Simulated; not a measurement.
# Moving the knobs of a GW run on OsClF (1T monolayer (Janus))

Aim: change settings of a G0W0 run on OsClF (1T monolayer (Janus)) and see what moves.

Program: an electronic-structure code. Level of theory: G0W0 on PBEsol, plane waves, PAW. Results are calculated unless marked as measured.

In doubt: GW ran without a cut-off Coulomb interaction for the vacuum (step 4), so the values of those runs are not to be relied on.

## 1. The starting structure

The cell holds 3 atoms: 1 Os, 1 F and 1 Cl. Cell: a = 3.437 Å, b = 3.437 Å, c = 27.400 Å, α = 90.0°, β = 90.0°, γ = 120.0°. Vacuum lies along c.

The structure was relaxed with PBEsol. The runs that relaxed it are not among those shown. Spin-orbit coupling is left out unless a step names it. The default PAW set here is soft_2. Its files were made with PBE. The Coulomb interaction is cut off across the vacuum.

## 2. The base run: 3×3×1 mesh, 173 empty bands, screening to 42 eV

G0W0 replaces the xc potential by the self-energy, built once from these orbitals. Only a window of levels is corrected, while the sums run over the empty bands that the input names.

The input, input.yaml:

```yaml
crystal:
  lattice:
    - [3.436665523, 0.0, 0.0]
    - [-1.7183327615, 2.9762396473, 0.0]
    - [0.0, 0.0, 27.4]
  atoms:
    - { symbol: Os, position: [0.0, 0.0, 0.4997844686] }
    - { symbol: F, position: [0.3333333333, 0.6666666667, 0.5383268883] }
    - { symbol: Cl, position: [0.6666666667, 0.3333333333, 0.4616731117] }
  periodic: [true, true, false]
kpoints:
  mp_grid: { grid: [3, 3, 1] }
hamiltonian:
  xc: pbesol
scf:
  occupations: { method: fixed }
gw:
  n_empty_bands: 173
  ecut_chi: 42.0
  qp_bands: [v2, c2]
  qp_kpoints: band_edges
  screening: { model: contour_deformation }
```

Run with:

```sh
$ dft run input.yaml --threads 8 --pin off --max-ram 13824MiB --backend cpu --events-out ev --progress --plain --runs-dir out
```

Numbers of over 12 decimals in the logs are rounded to 6 here.

Log:

```text
Engine: dft, aarch64-unknown-linux-gnu
Pseudopotentials: kind: paw
Pseudopotential: Os, paw, valence charge 16, recommended cutoff 420 eV (normal), Os.paw
Pseudopotential: F, paw, valence charge 7, recommended cutoff 420 eV (normal), F.paw
Pseudopotential: Cl, paw, valence charge 7, recommended cutoff 420 eV (normal), Cl.paw
Functional definition: PBEsol
  exchange = pbesol_x
  correlation = pbesol_c
Crystal: 3 atoms, lattice volume = 280.257 Å³
Basis set: ecut = 420 eV, 5431 PW (Γ)
Bands: 19, of which v1, the nominal top of the filled ones, is band 15 counted from 1 (14 counted from 0)
Symmetry: 6 space group operations
Space group: P3m1 (ITA 156), of the structure as read, at distance tolerance 6.5e-5 Å
k-points: 3 of 9 (time reversal used)
Non-local potential: Os, projectors of the file, l = 0: 3, l = 1: 2, l = 2: 2, l = 3: 1
Non-local potential: F, projectors of the file, l = 0: 2, l = 1: 2, l = 2: 1
Non-local potential: Cl, projectors of the file, l = 0: 2, l = 1: 2, l = 2: 2
PAW form: soft (Blöchl's): semilocal exchange-correlation on the pseudo side does not see the compensation charge
PAW frozen core: Os, regenerated for the run's functional, and the local potential with it (the file was generated under x = pbe(κ = 0.804, μ = 0.219515), c = pbe(β = 0.066725))
PAW frozen core: F, regenerated for the run's functional, and the local potential with it (the file was generated under x = pbe(κ = 0.804, μ = 0.219515), c = pbe(β = 0.066725))
PAW frozen core: Cl, regenerated for the run's functional, and the local potential with it (the file was generated under x = pbe(κ = 0.804, μ = 0.219515), c = pbe(β = 0.066725))
PAW one-centre angular grid: Os, 590 points (default); XC on 64 Gauss nodes
PAW one-centre angular grid: F, 110 points (default); XC on 64 Gauss nodes
PAW one-centre angular grid: Cl, 110 points (default); XC on 64 Gauss nodes
Initial density: superposition of atomic densities (neutral atoms: chi_scale 0, normalization atom), corrected by the library's trained network
Initial wavefunctions: pseudopotential atomic-orbital guess
Functional: x = pbesol(κ = 0.804, μ = 0.123457), c = pbesol(β = 0.046)
SCF iter   1: F=—  HF=-13109.890917 eV  |F-HF|=—  |Δ(HF+E_count)|=         —  Δρ=5.61e-3  dr2=1.32e-1  ethr=1.77e-3  ⟨swp⟩=8.0  Hψ=383  notcnv=0  defer=6
preconditioner: auto → none  [insulator: Δε(μ)=1.571 eV  Ē_g=9.676 eV  n_scr=16 (ndim 8)  ℏωp=9.9 eV  f_vac=0.810  ε∞_Penn≈2.1]
SCF iter   2: F=—  HF=-13109.913980 eV  |F-HF|=—  |Δ(HF+E_count)|=   2.31e-2  Δρ=4.98e-3  dr2=3.26e-1  ethr=4.40e-4  ⟨swp⟩=4.7  Hψ=167  notcnv=0  defer=5  recentre
SCF iter   3: F=—  HF=-13109.872754 eV  |F-HF|=—  |Δ(HF+E_count)|=   4.12e-2  Δρ=2.96e-3  dr2=4.35e-2  ethr=4.40e-4  ⟨swp⟩=4.0  Hψ=97  notcnv=0  defer=6
[...]
SCF 1 converged in 9 iterations: F = -13109.868263 eV  dr2 = 7.20e-9
[...]
NSCF: frozen V_eff on 3 k-points
G₀W₀ screening: q 1/3
[... further progress lines ...]
NSCF: frozen V_eff on 1 k-points
SCF converged after 9 iterations
Free energy (F): -13109.868263 eV
Harris-Foulkes:  -13109.868263 eV  (|F-HF|=1.22e-8)
Internal energy: -13109.868263 eV  (E = F + TS)
E sigma→0 (E₀):  -13109.868263 eV
Fermi energy:    -4.978186 eV
--- Per-component energies (eV) ---
  E_band       = -756.188182
  E_kinetic    = 936.735466
  E_local      = -48730.091782  (includes V_loc(G=0)·N_el)
  E_nonlocal   = 104.142243
  E_hartree    = 23857.169025
  E_xc         = -448.593838
  E_vxc        = -504.902401  (∫ρ·V_xc dr)
  E_paw        = -9716.099508  (= ΣΔE_a)
  E_vpaw       = -276.414932  (= ΣTr[D̂ρ^β])
  E_aug_tail   = 0.002089  (compensation charges beyond the density's cutoff)
  E_ewald      = 20886.499234
  E_core_change = 0.368808  (= ΣΔE_core)
  E_smearing   = -0.000000  (= −TS)
  E_closure    = 0.000000  (closes the sum)
  Σ components = -13109.868263   (vs F -13109.868263, Δ=0.00e0)
--- Band table (eV) ---
  k-point 0: bands = [... 11 lower, -9.8333, -6.3739, -6.3739, -4.9782, -2.3291 (-2.3291°), -2.3291 (-2.3291°), -2.1667, -0.8218]
  k-point 1: bands = [... 11 lower, -9.7858, -6.2213, -5.4705, -5.2609, -3.3626, -2.5437, 0.1866, 0.3903]
  k-point 2: bands = [... 11 lower, -10.5449, -5.9146, -5.6992, -5.2559, -3.2728, -2.5229, 1.0293, 2.1830]
  ° read free of the cell's end (the report's vacuum.weakly_bound_levels)
--- G₀W₀: contour deformation, 7 samples at zero and on the imaginary axis and 1 off it, 9 q-points, 173 empty bands' worth ---
  eigenvalues of the whole cell's RPA ε∞ on this k-mesh (on a slab, of 1 + 4πα/V) = 1.1143, 2.1532, 2.1532; static W/v taken at q = 0 is 0.623338
  gw.qp_kpoints: band_edges: 3 of 3 stored k-points solved, in 1 pass; an edge of the gap read off the rows below is read off those points alone
  `?` marks the rows in doubt; gw_qp.tsv's column doubts and the gw_qp event give each row's grounds
    ik  band        ε_KS         Σx   Σc(E_QP)       V_xc       Z   E_QP_lin       E_QP  E_QP is
     0    14     -6.3739   -25.1891     3.6146   -21.5536  0.6420    -6.3948    -6.3948  root
     0    15     -4.9782   -23.1878     2.8133   -20.2367  0.6988    -5.1169    -5.1160  root
     0    16     -2.3291   -17.7675    -4.2260   -23.2605  0.6844    -0.9221    -1.0620  root ?
     0    17     -2.3291   -17.7675    -4.2260   -23.2605  0.6844    -0.9221    -1.0620  root ?
     1    14     -5.4705   -26.6748     3.5455   -23.0377  0.6876    -5.5625    -5.5621  root
     1    15     -5.2609   -25.9639     3.2312   -22.6316  0.6878    -5.3625    -5.3620  root
     1    16     -3.3626   -16.8976    -3.5590   -21.6788  0.7184    -2.0464    -2.1403  root
     1    17     -2.5437   -18.0064    -4.2766   -23.5854  0.6876    -1.1084    -1.2414  root ?
     2    14     -5.6992   -26.0058     2.9440   -22.9243  0.6940    -5.8375    -5.8366  root
     2    15     -5.2559   -26.3506     3.4889   -22.7043  0.6965    -5.4145    -5.4134  root
     2    16     -3.2728   -18.2107    -3.2332   -22.6985  0.7117    -1.9149    -2.0183  root ?
     2    17     -2.5229   -19.0974    -4.6705   -25.0601  0.6782    -1.0835    -1.2306  root ?
```

Elapsed: 11 s, on 8 threads of Arm Neoverse N1, shared host; peak memory 1.1 GiB.

This step gave:

```yaml
bands_summed: 188
plane_waves_in_the_screening_matrix: 167
q_points_in_the_mesh: 9
g0w0_gap_on_the_mesh: 2.976 eV
k_of_the_valence_top: 0, 0, 0
k_of_the_conduction_bottom: 0, 0.3333, 0
starting_gap_on_the_mesh: 1.616 eV
z_at_the_valence_top: 0.6988
z_at_the_conduction_bottom: 0.7184
least_direct_g0w0_gap_on_the_computed_points: 3.222 eV
```

The gap on the mesh goes from 1.62 eV to 2.98 eV, a correction of +1.36 eV. Between the two edge states, bare exchange in place of the xc potential would open the gap by 7.73 eV, and correlation takes back 6.37 eV.

## 3. Variant: taller cell

The cell differs from the one that the last finished run ended in (c 27.400 → 39.400 Å).

The input, input.yaml:

```yaml
crystal:
  lattice:
    - [3.436665523, 0.0, 0.0]
    - [-1.7183327615, 2.9762396473, 0.0]
    - [0.0, 0.0, 39.4]
  atoms:
    - { symbol: Os, position: [0.0, 0.0, 0.4998501127] }
    - { symbol: F, position: [0.3333333333, 0.6666666667, 0.5266537243] }
    - { symbol: Cl, position: [0.6666666667, 0.3333333333, 0.4733462757] }
  periodic: [true, true, false]
kpoints:
  mp_grid: { grid: [3, 3, 1] }
hamiltonian:
  xc: pbesol
scf:
  occupations: { method: fixed }
gw:
  n_empty_bands: 249
  ecut_chi: 42.0
  qp_bands: [v2, c2]
  qp_kpoints: band_edges
  screening: { model: contour_deformation }
```

Log:

```text
[...]
Crystal: 3 atoms, lattice volume = 402.997 Å³
Basis set: ecut = 420 eV, 7835 PW (Γ)
Bands: 19, of which v1, the nominal top of the filled ones, is band 15 counted from 1 (14 counted from 0)
[... 1 set-up line left out ...]
[...]
k-points: 3 of 9 (time reversal used)
[...]
SCF iter   1: F=—  HF=-13109.890334 eV  |F-HF|=—  |Δ(HF+E_count)|=         —  Δρ=4.66e-3  dr2=1.32e-1  ethr=1.77e-3  ⟨swp⟩=7.0  Hψ=363  notcnv=0  defer=6
[...]
SCF iter   8: F=-13109.868258 eV  HF=-13109.868258 eV  |F-HF|=6.99e-8  |Δ(HF+E_count)|=   3.56e-6  Δρ=3.62e-6  dr2=5.16e-8  ethr=3.33e-10  ⟨swp⟩=19.7  Hψ=405  notcnv=0
SCF 1 converged in 8 iterations: F = -13109.868258 eV  dr2 = 5.16e-8
[...]
NSCF: frozen V_eff on 3 k-points
G₀W₀ screening: q 1/3
[... further progress lines ...]
[...]
SCF converged after 8 iterations
Free energy (F): -13109.868258 eV
[...]
Internal energy: -13109.868258 eV  (E = F + TS)
E sigma→0 (E₀):  -13109.868258 eV
Fermi energy:    -4.978364 eV
[...]
--- Band table (eV) ---
  k-point 0: bands = [... 11 lower, -9.8335, -6.3740, -6.3740, -4.9784, -2.3292 (-2.3292°), -2.3292 (-2.3292°), -2.1665, -0.8459]
  k-point 1: bands = [... 11 lower, -9.7859, -6.2214, -5.4706, -5.2611, -3.3627, -2.5438, 0.1873, 0.3903]
  k-point 2: bands = [... 11 lower, -10.5450, -5.9147, -5.6993, -5.2561, -3.2730, -2.5230, 1.0292, 2.1829]
  ° read free of the cell's end (the report's vacuum.weakly_bound_levels)
[...]
bands read: the sum over 264 bands ends inside a degenerate multiplet in 1 slot, whose members it reads at an even weight; the widest, k=0: bands 264 to 265 (counted from 1) at 1/2 each
[...]
0    14     -6.3740   -25.1892     3.6132   -21.5536  0.6419    -6.3964    -6.3964  root
     0    15     -4.9784   -23.1879     2.8099   -20.2367  0.6989    -5.1205    -5.1196  root
     0    16     -2.3292   -17.7675    -4.2288   -23.2605  0.6845    -0.9260    -1.0650  root ?
     0    17     -2.3292   -17.7675    -4.2288   -23.2605  0.6845    -0.9260    -1.0650  root ?
     1    14     -5.4706   -26.6749     3.5447   -23.0377  0.6875    -5.5635    -5.5631  root
     1    15     -5.2611   -25.9640     3.2281   -22.6317  0.6879    -5.3658    -5.3653  root
     1    16     -3.3627   -16.8976    -3.5612   -21.6788  0.7184    -2.0493    -2.1427  root
     1    17     -2.5438   -18.0064    -4.2795   -23.5853  0.6876    -1.1123    -1.2444  root ?
     2    14     -5.6993   -26.0059     2.9428   -22.9244  0.6940    -5.8389    -5.8380  root
     2    15     -5.2561   -26.3507     3.4890   -22.7044  0.6965    -5.4145    -5.4134  root
     2    16     -3.2730   -18.2107    -3.2363   -22.6984  0.7118    -1.9191    -2.0216  root ?
     2    17     -2.5230   -19.0975    -4.6719   -25.0601  0.6782    -1.0855    -1.2322  root ?
```

Wall time 25 s (8 threads); peak memory 1.9 GiB.

The G0W0 gap on the mesh is 2.977 eV.

Against the base:

```csv
setting,base,variant
empty bands,173,249
cell height (Å),27.4,39.4
```

```csv
quantity,variant,base
starting gap on the mesh,1.616,1.616
G0W0 gap on the mesh,2.977,2.976
least direct G0W0 gap on the computed points,3.223,3.222
Z at the valence top,0.699,0.699
Z at the conduction bottom,0.718,0.718
```

## 4. Variant: repeated sheets, Coulomb interaction not cut

The cell differs from the one that the last finished run ended in (c 39.400 → 18.100 Å).

The input, input.yaml:

```yaml
crystal:
  lattice:
    - [3.436665523, 0.0, 0.0]
    - [-1.7183327615, 2.9762396473, 0.0]
    - [0.0, 0.0, 18.1]
  atoms:
    - { symbol: Os, position: [0.0, 0.0, 0.499673726] }
    - { symbol: F, position: [0.3333333333, 0.6666666667, 0.5580197093] }
    - { symbol: Cl, position: [0.6666666667, 0.3333333333, 0.4419802907] }
  periodic: [true, true, true]
kpoints:
  mp_grid: { grid: [3, 3, 1] }
hamiltonian:
  xc: pbesol
scf:
  occupations: { method: fixed }
gw:
  n_empty_bands: 114
  ecut_chi: 42.0
  qp_bands: [v2, c2]
  qp_kpoints: band_edges
  screening: { model: contour_deformation }
```

Log:

```text
[...]
Crystal: 3 atoms, lattice volume = 185.133 Å³
Basis set: ecut = 420 eV, 3577 PW (Γ)
Bands: 19, of which v1, the nominal top of the filled ones, is band 15 counted from 1 (14 counted from 0)
[... 1 set-up line left out ...]
[...]
k-points: 3 of 9 (time reversal used)
[...]
SCF iter   1: F=—  HF=-13109.888366 eV  |F-HF|=—  |Δ(HF+E_count)|=         —  Δρ=7.01e-3  dr2=9.47e-2  ethr=1.77e-3  ⟨swp⟩=6.0  Hψ=295  notcnv=0  defer=5
[...]
SCF iter   8: F=-13109.872094 eV  HF=-13109.872094 eV  |F-HF|=6.20e-8  |Δ(HF+E_count)|=   3.81e-6  Δρ=6.04e-6  dr2=3.74e-8  ethr=3.33e-10  ⟨swp⟩=9.3  Hψ=274  notcnv=0
SCF 1 converged in 8 iterations: F = -13109.872094 eV  dr2 = 3.74e-8
[...]
G₀W₀ screening: q 1/3
[... further progress lines ...]
[...]
SCF converged after 8 iterations
Free energy (F): -13109.872094 eV
[...]
Internal energy: -13109.872094 eV  (E = F + TS)
E sigma→0 (E₀):  -13109.872094 eV
Fermi energy:    -0.942558 eV
[...]
--- Band table (eV) ---
  k-point 0: bands = [... 11 lower, -5.8071, -2.3345, -2.3345, -0.9426, 1.7129, 1.7129, 1.8998, 3.3924]
  k-point 1: bands = [... 11 lower, -5.7556, -2.1819, -1.4321, -1.2213, 0.6748, 1.4971, 4.2987, 4.4364]
  k-point 2: bands = [... 11 lower, -6.5152, -1.8751, -1.6626, -1.2161, 0.7670, 1.5153, 5.0661, 6.2668]
[...]
0    14     -2.3345   -25.2264     3.7150   -21.5540  0.6399    -2.2921    -2.2919  root
     0    15     -0.9426   -23.2555     2.9329   -20.2051  0.6965    -1.0608    -1.0602  root
     0    16      1.7129   -17.7267    -4.2786   -23.2613  0.6823     3.1090     2.9688  root ?
     0    17      1.7129   -17.7267    -4.2786   -23.2613  0.6823     3.1090     2.9688  root ?
     1    14     -1.4321   -26.6986     3.6477   -23.0368  0.6854    -1.4463    -1.4462  root
     1    15     -1.2213   -26.0136     3.3389   -22.6301  0.6855    -1.2661    -1.2659  root
     1    16      0.6748   -16.8610    -3.6008   -21.6672  0.7161     1.9781     1.8803  root
     1    17      1.4971   -17.9751    -4.3267   -23.5856  0.6854     2.9180     2.7809  root ?
     2    14     -1.6626   -26.0219     3.0417   -22.9209  0.6919    -1.7220    -1.7219  root
     2    15     -1.2161   -26.3893     3.5919   -22.7048  0.6943    -1.3091    -1.3087  root
     2    16      0.7670   -18.1918    -3.2766   -22.7012  0.7093     2.1076     1.9998  root ?
     2    17      1.5153   -19.0799    -4.7009   -25.0577  0.6763     2.9388     2.7923  root ?
```

Elapsed: 5 s, on 8 threads; peak memory 0.63 GiB; 27 s of CPU time.

Against the base:

```
        setting               base  variant
    empty bands                173      114
cell height (Å)               27.4     18.1
Coulomb cut-off  across the vacuum     none
```

```csv
quantity,variant,base
starting gap on the mesh,1.617,1.616
G0W0 gap on the mesh,2.940,2.976
least direct G0W0 gap on the computed points,3.146,3.222
Z at the valence top,0.697,0.699
Z at the conduction bottom,0.716,0.718
```

## 5. Summary of results

| Item | Value |
| --- | --- |
| base | 2.98 eV, 11 s |
| taller cell | 2.98 eV, 25 s |
| repeated sheets, Coulomb interaction not cut | 2.94 eV, 5 s |

Taller cell: the gap moves by +0.001 eV and the time by a factor of 2.3. The variant differs from the base in empty bands and cell height together, so the change can't be laid to one of them. Repeated sheets, Coulomb interaction not cut: the gap moves by −0.04 eV and the time by a factor of 0.45; such settings are too crude to quote. The variant differs from the base in empty bands, cell height and Coulomb cut-off together, so the change can't be laid to one of them. All runs here use a coarse mesh and modest cutoffs; they test settings and are not final values. Mesh or cutoff lie under what a gap needs, so these runs test behaviour and cost; their gaps are not to be quoted. The mesh in the plane is coarse for a sheet; gap and any exciton binding can still move on denser ones. The runs have no spin polarisation. For a closed low-spin shell that is the natural state; where a d or f shell is open it is a constraint, and the gap is then not the crystal's own. With d states at the gap, one-shot GW leans hard on its start. The many-body steps are scalar-relativistic: spin-orbit coupling is not in them.

[Paths, hosts, dates, memory and timing lines, banners, echoed tables and standing remarks are left out of the program output.]

[Logs are printed without paths, hosts, clocks, repeated set-up lines and the standing remarks that a program may print on its own settings, such as how far it seeks lower states.]

[Runs of the session that timed out or met a known fault of the program may be left out.]

[Cells called generated may have been cut or substituted from an entry of the Crystallography Open Database or the Materials Project.]

[Hosts, paths, dates, database ids (printed as entryN), source tags and the programs' standing remarks are cut or masked in the printed files.]
